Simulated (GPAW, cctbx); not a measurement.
# How far are the atoms of Mg4Se3S from free atoms?

Question: by how much does bonding change the structure factors of Mg4Se3S?

The cell is our own: ordered zincblende alloy in the eight-atom cube, 3 of 4 S sites given to Se. All numbers below are calculated.

## 1. Find the equilibrium geometry

The density hangs on the geometry, so cell and atoms are relaxed first, with the symmetry held. The cutoff is set higher than for the density because stress converges slowly with plane waves.

Settings: GPAW 26.7.0, PBE, 650 eV, 4×4×4 k-points, Fermi–Dirac width 0.02 eV, BFGS to 0.02 eV/Å.

```text
cell
1.0
     5.925000000    0.000000000    0.000000000
     0.000000000    5.925000000    0.000000000
     0.000000000    0.000000000    5.925000000
Se Mg S
3 4 1
Direct
0.000000000 0.000000000 0.500000000
0.000000000 0.500000000 0.000000000
0.500000000 0.000000000 0.000000000
0.250000000 0.250000000 0.750000000
0.250000000 0.750000000 0.250000000
0.750000000 0.250000000 0.250000000
0.750000000 0.750000000 0.750000000
0.500000000 0.500000000 0.500000000
```

```console
$ OMP_NUM_THREADS=1 mpirun -n 4 gpaw python run.py > gpaw.log
```

```text
BFGS:    0      -31.330707        0.563651
BFGS:    1      -31.347869        0.501821
BFGS:    2      -31.410062        0.038620
BFGS:    3      -31.410416        0.022029
BFGS:    4      -31.410438        0.021123
BFGS:    5      -31.410616        0.004848
cell  5.9195 5.9195 5.9195  90.00 90.00 90.00
volume 207.427 A^3, largest force 0.002 eV/A, largest stress 0.03 GPa
```

After 5 steps the volume has changed by -0.3 % and the energy by -0.080 eV; the largest stress left is 0.03 GPa. It took 3.2 min on 4 cores of Arm Neoverse N1 (shared host), peak memory 1.1 GiB.

Relaxed structure: P-43m (no. 215), a = 5.9195 Å, b = 5.9195 Å, c = 5.9195 Å, α = 90.00°, β = 90.00°, γ = 90.00°.

```
atom  mult.       x       y       z
 Se1      3       0       0     1/2
  S1      1     1/2     1/2     1/2
 Mg1      4  0.2568  0.2568  0.7432
```

## 2. The all-electron density

X-rays see the whole electron density, so the PAW density is rebuilt with its core regions. Subtracting spherical free atoms from the same code cancels the cores and leaves the deformation density Δρ, the part due to bonding.

Settings: PBE, 600 eV, 4×4×4 k-points, Fermi–Dirac width 0.02 eV; primitive cell of 8 atoms.

```console
$ OMP_NUM_THREADS=1 mpirun -n 4 gpaw python run.py > gpaw.log
```

```text
|iter:   1|       0s |  -32.566639 | +0.27 |       |
|iter:   2|       7s |  -32.334674 | -1.47 | -1.10 |
|iter:   3|      12s |  -31.379097 | -0.87 | -1.14 |
...
|iter:   8|      45s |  -31.407195c| -5.70 | -3.97 |
|iter:   9|      48s |  -31.407195c| -7.35 | -4.84c|
|iter:  10|      50s |  -31.407195c| -7.91c| -5.36c|
```

```text
grid (70, 70, 70)  electrons 166.000  moved by bonding 1.982 e
deformation density beyond 0.5 A of the nuclei: max 0.122, min -0.058 e/A^3
atom        x       y       z   Voronoi charge  moment
Se1    0.0000  0.0000  0.5000     -0.348       0.00
Se2    0.0000  0.5000  0.0000     -0.348       0.00
Se3    0.5000  0.0000  0.0000     -0.348       0.00
S 4    0.5000  0.5000  0.5000     -0.381       0.00
Mg5    0.2568  0.2568  0.7432      0.357       0.00
Mg6    0.2568  0.7432  0.2568      0.357       0.00
Mg7    0.7432  0.2568  0.2568      0.357       0.00
Mg8    0.7432  0.7432  0.7432      0.357       0.00
mean inner potential of superposed free atoms 10.799 V
total magnetic moment 0.000 muB
```

Deformation density in a plane through the shortest contact of the S atom at the origin, in 0.01 e/Å³ (clipped at ±99); x from -1.6 to 4.1 Å, y from 2.4 down to -2.4 Å:

```text
 -1   .   .   .  -5  -5  -3  -2  -1  -1  -1  -1  -1  -1  -1  -1
 -2   1   .   1  -5  -4  -3  -2  -1  -1  -1  -1  -1  -1  -1  -1
 -3  -4  -2   0   0   0  -1  -1  -2  -2  -2  -2  -1  -1  -1  -1
 -2  -1   3   7   8   5   2   0  -2  -3  -4  -4  -3  -2  -1  -1
 -1   1   6  11  10   6   4   3   0  -4  -6  -5  -4  -3  -2  -1
  0   1   3   3   .  -2   7   8   2  -3   1   .  -1  -5  -3  -2
  0   1   0  -6   .   .   9  11   4  -1   .   .   1  -6  -4  -2
  0   1   2   0   .  -5   6   8   2  -3   1   .  -1  -4  -3  -2
  0   1   3   4   1   0   2   3   0  -4  -4  -1   1   1   0   0
 -1   0   1   2   2   1   1   0  -1  -2  -1   4   8   8   4   2
 -1  -1  -1   0   0   0   0  -1  -1  -1   2   6  10   7   4   4
 -1  -1  -1  -1  -1  -1  -1  -1  -1   0   1   3   0   .  -2   4
 -1  -1  -1  -1  -1  -1  -1  -1  -1   0   0  -1  -3   .   .   4
```

Atoms in or within 0.15 Å of the plane: Se (3.4, -2.4), S (0.0, 0.0), Mg (2.5, 0.0), Mg (-0.8, 2.4) Å. Dots mark points within about 0.45 Å of a nucleus; large values next to them are atomic features.

S gains most (-0.38 e) and Mg loses most (+0.36 e), as electronegativity suggests. Such charges fall far short of formal ones, since overlapping free atoms already put density on their neighbours. Along the shortest contact from the S atom at the map's origin, S–Mg at 2.49 Å, Δρ is +0.08 e/Å³ at the midpoint and highest, +0.12, 0.87 Å from S (points within 0.5 Å of a nucleus left out): the build-up leans to one atom, as in a polar bond or on the flank of an anion. At the midpoints of other shortest contacts it is +0.08 (Se–Mg, 2.59 Å) e/Å³. Point values carry grid noise of about 0.01 e/Å³. The run needed 10 iterations, 77 s.

## 3. Structure factors

The Fourier components of Δρ, added to those of the free atoms, give the static X-ray structure factors; the Mott–Bethe relation turns them into the Fourier components V of the potential that fast electrons feel.

```text
static structure factors of the conventional cell: F in electrons, V (Mott-Bethe) in volts
   h  k  l      d  |F| table  |F| free   |F| DFT   change   |V| free  |V| DFT  change %
   0  1  0  5.9195    15.629    15.615    15.655    0.040     0.266    0.235    -11.7
   0  1  1  4.1857    16.951    16.946    16.900   -0.046     0.374    0.392      4.8
   1  1  1  3.4176   107.716   107.791   108.724    0.934     5.093    4.880     -4.2
   0  2  0  2.9597    60.276    60.325    61.033    0.708     1.907    1.769     -7.2
   0  2  1  2.6473    17.519    17.520    17.458   -0.063     0.389    0.399      2.5
   1  2  1  2.4166    16.072    16.068    15.999   -0.069     0.330    0.339      2.7
   0  2  2  2.0929   119.040   118.979   118.765   -0.214     4.518    4.538      0.5
   1  2  2  1.9732    13.668    13.646    13.631   -0.015     0.201    0.202      0.7
   0  3  0  1.9732    19.112    19.074    19.056   -0.018     0.433    0.435      0.4
   0  3  1  1.8719    14.974    14.940    14.932   -0.009     0.257    0.258      0.3
   1  3  1  1.7848    86.739    86.652    86.192   -0.460     2.860    2.892      1.1
   2  2  2  1.7088    49.946    49.980    49.561   -0.419     1.325    1.353      2.1
   0  3  2  1.6418    10.436    10.403    10.392   -0.010     0.090    0.091      0.7
   1  3  2  1.5821    14.042    13.993    14.011    0.018     0.237    0.235     -0.4
```

The largest X-ray change is +0.93 e on 111, 0.9 % of |F|. For electrons V goes as (Z − F)/g², so a change of F counts against Z − F, which is small at low angle and wherever the atoms' terms cancel: |V| of 010 moves by -11.7 % (0.27 to 0.23 V) against +0.3 % in |F|. The last three rows still change by up to 0.42 e; the table stops while the angles are still low. The tabulated Hartree–Fock atoms differ from the free DFT atoms by up to 0.09 e, so the choice of reference atom matters too.

## 4. Answer

Bonding moves 1.98 e in the primitive cell of Mg4Se3S and changes the structure factors of the conventional cell in the table above by at most 0.93 e (111, 0.9 %), and among reflections above 2 % of the strongest by up to 1.2 % (020). The shortest bond, S–Mg, has Δρ = +0.08 e/Å³ at its midpoint, on a slope that rises towards one atom. Limits: static density, frozen cores, no spin–orbit coupling.

[Outputs are excerpts: Python notices, other lines and further rows are left out; steps that failed or that the build refused (PBEsol, TPSS) are not shown.]

[Logs are printed without paths, hosts, clocks, repeated set-up lines and the standing remarks that a program may print on its own settings, such as how far it seeks lower states.]
